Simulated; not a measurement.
# Dielectric function and optical constants of HfC

What colour and refractive index does HfC have at this level of theory? The cell comes from an older database entry, whose edges can differ from later determinations, mostly by under a per cent.

Main program and level: unnamed code; DFT, PBE, plane-wave PAW, default files, scalar-relativistic, independent-particle optical response without local fields.

The database entry behind the starting cell differs from later determinations by our own check (about 0.2 % long), so it need not match the best structure at ambient conditions.

## (1) Starting point

It takes space group Fm-3m (No. 225, cubic). The conventional cell has a = 4.650 Å, b = 4.650 Å, c = 4.650 Å, α = 90.00°, β = 90.00°, γ = 90.00°. Nearest to Hf lie 6 C at 2.33 Å. Nearest to C lie 6 Hf at 2.33 Å. Farther neighbours are not listed.

## (2) Ground state and bands

First the ground state: is it a metal or has it a gap?

This step: DFT, PBE, plane-wave PAW, default files, scalar-relativistic, ground state.

Input file input.yaml:

```yaml
crystal:
  lattice:
    - [0.0, 2.325, 2.325]
    - [2.325, 0.0, 2.325]
    - [2.325, 2.325, 0.0]
  atoms:
    - { symbol: Hf, position: [0.5, 0.5, 0.5] }
    - { symbol: C, position: [0.0, 0.0, 0.0] }
kpoints:
  mp_grid: { grid: [8, 8, 8] }
  band_path:
    path:
      - [[0.0, 0.0, 0.0], [0.5, 0.0, 0.5], [0.5, 0.25, 0.75], [0.375, 0.375, 0.75], [0.0, 0.0, 0.0], [0.5, 0.5, 0.5], [0.625, 0.25, 0.625], [0.5, 0.25, 0.75], [0.5, 0.5, 0.5], [0.375, 0.375, 0.75]]
      - [[0.625, 0.25, 0.625], [0.5, 0.0, 0.5]]
    npoints: 6
scf:
  occupations: { method: fermi_dirac, width: 0.05 }
  n_extra_bands: 6
hamiltonian:
  xc: pbe
  pseudopotentials: { kind: paw }
output:
  forces: true
  stress: true
  populations: true
  write_bands: true
  write_density: true
  write_potential: true
  elf: true
  volumetric_format: npy
```

Launch:

```sh
dft run input.yaml --threads 4 --pin off --max-ram 8192MiB --backend cpu --events-out ev --progress --plain --runs-dir out
```

Numbers of over 12 decimals in the logs are rounded to 6 here.

The program printed:

```text
scf.n_extra_bands = 6 over 15 filled bands (N_el = 30.0): the run solves 21 bands
Engine: dft, x86_64-unknown-linux-gnu
Pseudopotentials: kind: paw
Pseudopotential: Hf, paw, valence charge 26, recommended cutoff 420 eV (normal), Hf.paw
Pseudopotential: C, paw, valence charge 4, recommended cutoff 420 eV (normal), C.paw
Functional definition: PBE
  parameter kappa = 0.804
  parameter beta = 0.066725
  exchange = pbe_x(kappa = kappa, mu = beta*pi^2/3)
  correlation = pbe_c(beta = beta)
Crystal: 2 atoms, lattice volume = 25.136 Å³
Basis set: ecut = 420 eV, 531 PW (Γ), exchange–correlation on 48×48×48 points (8 copies of the dense FFT grid, shifted against one another)
Bands: 21, of which v1, the nominal top of the filled ones, is band 15 counted from 1 (14 counted from 0)
Symmetry: 48 space group operations
Space group: Fm-3m (ITA 225), of the structure as read, at distance tolerance 2.9e-5 Å
k-points: 29 of 512
Non-local potential: Hf, projectors of the file, l = 0: 3, l = 1: 2, l = 2: 2, l = 3: 3
Non-local potential: C, projectors of the file, l = 0: 2, l = 1: 2, l = 2: 1
PAW form: soft (Blöchl's): semilocal exchange-correlation on the pseudo side does not see the compensation charge
PAW one-centre angular grid: Hf, 590 points (default); XC on 64 Gauss nodes
PAW one-centre angular grid: C, 110 points (default); XC on 64 Gauss nodes
Initial density: superposition of atomic densities (neutral atoms: chi_scale 0, normalization atom), corrected by the library's trained network
Initial wavefunctions: pseudopotential atomic-orbital guess
Functional: x = pbe(κ = 0.804, μ = 0.219515), c = pbe(β = 0.066725)
SCF iter   1: F=—  HF=-15974.139264 eV  |F-HF|=—  |Δ(HF+E_count)|=         —  Δρ=1.76e-3  dr2=7.87e-4  ethr=1.77e-3  ⟨swp⟩=5.4  Hψ=2588  notcnv=0  defer=2
preconditioner: auto → Kerker (q_TF=auto, 2.810 Å⁻¹)  [metal: Δε(μ)=0.078 eV  Ē_g=19.798 eV  σ=0.050 eV  W_gap=0.36  n_scr=14 (ndim 8)  ℏωp=39.2 eV  f_vac=0.000  D(μ)=0.31/eV (n_scr^D=0)]
SCF iter   2: F=—  HF=-15974.138989 eV  |F-HF|=—  |Δ(HF+E_count)|=   2.76e-4  Δρ=8.68e-4  dr2=1.36e-4  ethr=2.62e-6  ⟨swp⟩=2.3  Hψ=1218  notcnv=0  defer=14
SCF iter   3: F=—  HF=-15974.139006 eV  |F-HF|=—  |Δ(HF+E_count)|=   1.71e-5  Δρ=3.72e-4  dr2=1.52e-5  ethr=4.53e-7  ⟨swp⟩=2.2  Hψ=1000  notcnv=0  defer=14
SCF iter   4: F=—  HF=-15974.138981 eV  |F-HF|=—  |Δ(HF+E_count)|=   2.42e-5  Δρ=2.19e-4  dr2=5.42e-6  ethr=5.06e-8  ⟨swp⟩=2.3  Hψ=1029  notcnv=0  defer=14
SCF iter   5: F=—  HF=-15974.138983 eV  |F-HF|=—  |Δ(HF+E_count)|=   1.63e-6  Δρ=3.47e-5  dr2=2.56e-7  ethr=1.81e-8  ⟨swp⟩=2.2  Hψ=1029  notcnv=0  defer=14
SCF iter   6: F=—  HF=-15974.138983 eV  |F-HF|=—  |Δ(HF+E_count)|=   1.36e-7  Δρ=1.00e-5  dr2=2.95e-8  ethr=3.33e-10  ⟨swp⟩=13.7  Hψ=5357  notcnv=0
SCF iter   7: F=-15974.138983 eV  HF=-15974.138983 eV  |F-HF|=2.43e-8  |Δ(HF+E_count)|=   2.23e-8  Δρ=3.31e-6  dr2=3.29e-9  ethr=9.84e-11  ⟨swp⟩=7.3  Hψ=3281  notcnv=0
SCF 1 converged in 7 iterations: F = -15974.138983 eV  dr2 = 3.29e-9
  greatest PAW one-centre occupation: 0.998 electrons in one spin orbital (limit 2), on the Hf atom at site 0 (counted from 0), in its partial waves of l = 0
NSCF: frozen V_eff on 62 k-points
SCF converged after 7 iterations
Free energy (F): -15974.138983 eV
Harris-Foulkes:  -15974.138983 eV  (|F-HF|=2.43e-8)
Internal energy: -15974.136464 eV  (E = F + TS)
E sigma→0 (E₀):  -15974.137723 eV
Entropy (-TS):   -0.002519 eV (-1.259 meV/atom)
Fermi energy:    20.066863 eV
--- Per-component energies (eV) ---
  E_band       = 111.723095
  E_kinetic    = 511.416022
  E_local      = -4987.020526  (includes V_loc(G=0)·N_el)
  E_nonlocal   = -1216.961517
  E_hartree    = 2357.512692
  E_xc         = -348.950769
  E_vxc        = -326.993891  (∫ρ·V_xc dr)
  E_paw        = -7026.691901  (= ΣΔE_a)
  E_vpaw       = 1416.262241  (= ΣTr[D̂ρ^β])
  E_aug_tail   = 0.000006  (compensation charges beyond the density's cutoff)
  E_ewald      = -5263.440471
  E_smearing   = -0.002519  (= −TS)
  E_closure    = 0.000000  (closes the sum)
  Σ components = -15974.138983   (vs F -15974.138983, Δ=0.00e0)
--- Forces (eV/Å), atoms counted from 1 ---
  atom   1  Hf     0.00000000    -0.00000000     0.00000000
  atom   2  C     -0.00000000     0.00000000    -0.00000000
  max |Σ_I F_I| component: 8.28e-29 eV/Å
--- Stress (GPa, compression-positive) ---
        0.215517      -0.000000       0.000000
       -0.000000       0.215517      -0.000000
        0.000000       0.000000       0.215517
  P = ⅓ Tr σ = 0.2155 GPa (2.155 kbar)
--- Band table (eV; the first three rows and the last of 29) ---
  k-point 0: bands = [... 11 lower, 9.1263, 21.1726, 21.1726, 21.1726, 21.4905, 21.4905, 21.4905, 23.4907, ... 2 higher]
  k-point 1: bands = [... 11 lower, 9.1267, 19.3421, 19.8342, 19.8342, 22.0552, 22.0552, 22.4389, 25.0606, ... 2 higher]
  k-point 2: bands = [... 11 lower, 9.3988, 17.1164, 18.3761, 18.3761, 23.1291, 23.1538, 23.1538, 27.6386, ... 2 higher]
  k-point 28: bands = [... 11 lower, 10.5159, 17.1415, 17.3965, 17.3965, 23.7896, 23.7896, 26.8484, 27.1771, ... 2 higher]
--- Löwdin populations: 2 sites ---
  site symbol       q [e]
     0     Hf     25.2381
     1      C      4.7226
  spilling = 0.001307 (of n_electrons = 30.000000)
```

Wall time 6.7 s (4 threads of Intel Xeon Platinum 8488C (Sapphire Rapids), shared host); peak memory 0.43 GiB; 3.1 s of CPU time.

Numbers from this step:

```
free energy         : -15974.1390 eV
Fermi energy        : 20.07 eV
electrons           : 30
symmetry operations : 48
pressure            : 0.2155 GPa
volume              : 25.14 Å³
gap on the path     : 0 eV
```

There are states at the Fermi level within the smearing, so the occupations stay smeared and the carriers get a Drude term. The cell is left with a pressure of 0.2 GPa, as it stands unrelaxed at this level.

The electronic bands at the labelled points (eV, zero at the Fermi level; # counts the bands kept):

```
    point      #8     #9    #10    #11    #12   #13   #14   #15
        Γ  -10.94   1.11   1.11   1.11   1.42  1.42  1.42  3.42
  halfway  -10.60  -3.53  -0.47  -0.35  -0.35  4.29  5.36  5.36
        X  -10.38  -2.56  -1.74  -0.02  -0.02  5.34  6.77  6.77
  halfway   -9.99  -2.64  -2.30  -1.65   1.32  5.93  6.47  6.78
        W   -9.55  -2.92  -2.67  -2.67   3.72  3.72  6.78  7.11
  halfway   -9.60  -3.28  -2.69  -2.07   2.40  4.95  6.64  7.53
        K   -9.64  -3.46  -2.69  -1.59   1.64  5.82  6.21  8.25
  halfway  -10.21  -3.67  -2.24  -1.89   2.82  3.93  4.94  5.80
        Γ  -10.94   1.11   1.11   1.11   1.42  1.42  1.42  3.42
  halfway  -10.67  -2.95  -1.69  -1.69   3.06  3.09  3.09  7.57
        L   -8.39  -6.10  -2.96  -2.96   5.34  5.34  5.81  6.62
  halfway   -8.89  -5.20  -2.77  -2.51   3.67  5.31  5.48  8.78
        U   -9.64  -3.46  -2.69  -1.59   1.64  5.82  6.21  8.25
  halfway   -9.60  -3.28  -2.69  -2.07   2.40  4.95  6.64  7.53
        W   -9.55  -2.92  -2.67  -2.67   3.72  3.72  6.78  7.11
  halfway   -9.01  -4.94  -2.73  -2.44   3.94  4.25  6.07  8.91
        L   -8.39  -6.10  -2.96  -2.96   5.34  5.34  5.81  6.62
  halfway   -8.89  -5.20  -2.77  -2.51   3.67  5.31  5.48  8.78
        K   -9.64  -3.46  -2.69  -1.59   1.64  5.82  6.21  8.25
jump to U   -9.64  -3.46  -2.69  -1.59   1.64  5.82  6.21  8.25
  halfway  -10.16  -2.61  -2.26  -0.59   0.38  6.29  6.51  6.62
        X  -10.38  -2.56  -1.74  -0.02  -0.02  5.34  6.77  6.77
```

The electronic bands as a text plot (rows in eV, shown from -8.0 to 6.8 only):

```
    6.5 |*    ***********  **     *      *      *****   *     ***
    5.9 |  **      *    **   **     **   **  ***     *****  ***
    5.3 |    *  *** *     ***            ****** *      ******   *
    4.7 | *   **     * *  ********      * *      *    ** *
    4.1 |  ***        *    **** ** *   *   *        ***   *
    3.4 |**           *   *    *  *         *     **       *
    2.8 |            *       ***    ***      *   *          *
    2.2 | *         *  *       *** ***        * *
    1.6 |*              **      ****           *             *
    1.0 |**        *              *                           *
    0.3 | ***     *             ** *                           *
   -0.3 | *********             ** *                            *
   -0.9 |     **   *           *    **                         *
   -1.5 |       **      **     *    ***        *             ** *
   -2.1 |  **     ***  *  *  ***       *     ** ** **       *  *
   -2.7 |       *************         * *************************
   -3.4 |    *         ***   **                *** *         *
   -4.0 |     **                              *     *
   -4.6 |                 ***          *     *              *
   -5.2 |                               *   *        *     *
   -5.8 |                                ***          *****
   -6.5 |
   -7.1 |
   -7.7 |
         Γ       X    W  K        Γ      L     U  W     L   K|U X
```

ELF in the ac plane of the conventional cell at fractional y = 0.000, with atoms of Hf and C within 0.2 Å of it. It is the smooth field of the valence electrons, not physical close to the nuclei.

Ten even steps from '_' (0.13) to '@' (0.83), each cell a mean:
```
::##%%----%%@@@@@@**..**%%==
%%@@%%::__++%%@@##::__++@@%%
****++..____----..____--++**
....____..::------::..____..
**==____++%%%%%%%%##::__::**
@@@@==..**@@##**%%%%--..##@@
@@@@**..**%%::__**%%----@@@@
@@@@**..**%%==::##%%----%%@@
@@##::__++@@%%%%@@%%::__++%%
--..____--++******++..____--
----::..____......____..::--
%%%%##::__::****==____++%%%%
**%%%%--..##@@@@@@==..**@@##
__**%%----@@@@@@@@**..**%%::
```

Electrostatic potential energy in the ac plane of the conventional cell at fractional y = 0.000, with atoms of Hf and C within 0.2 Å of it. With pseudopotentials it is smooth inside the atoms' cores, unlike the true potential.

Values in eV, 14 rows by 14 columns, each cell a mean:
```
-40 -18  13  16   3 -17 -18 -16 -20  -8  11  17   1 -34
 -4   9  19  18  10  -6 -17 -19 -13   2  15  19  16   1
 16  18  20  20  17  10   3   1   6  14  19  20  19  17
 10  13  17  20  20  18  16  15  17  19  20  19  15  11
-11  -4   9  17  20  19  13  11  16  20  19  14   2  -8
-20 -19  -4  13  18   9 -18 -27  -4  16  17   6 -13 -20
-13 -20 -11  10  16  -4 -40 -42 -27  11  15   1 -19 -16
-16 -20  -8  11  17   1 -34 -40 -18  13  16   3 -17 -18
-19 -13   2  15  19  16   1  -4   9  19  18  10  -6 -17
  1   6  14  19  20  19  17  16  18  20  20  17  10   3
 15  17  19  20  19  15  11  10  13  17  20  20  18  16
 11  16  20  19  14   2  -8 -11  -4   9  17  20  19  13
-27  -4  16  17   6 -13 -20 -20 -19  -4  13  18   9 -18
-42 -27  11  15   1 -19 -16 -13 -20 -11  10  16  -4 -40
```

(Part 1 of 2 ends here.)

[Logs are printed without paths, hosts, clocks, repeated set-up lines and the standing remarks that a program may print on its own settings, such as how far it seeks lower states.]

[Hosts, paths, dates, database ids (printed as entryN), source tags and the programs' standing remarks are cut or masked in the printed files.]
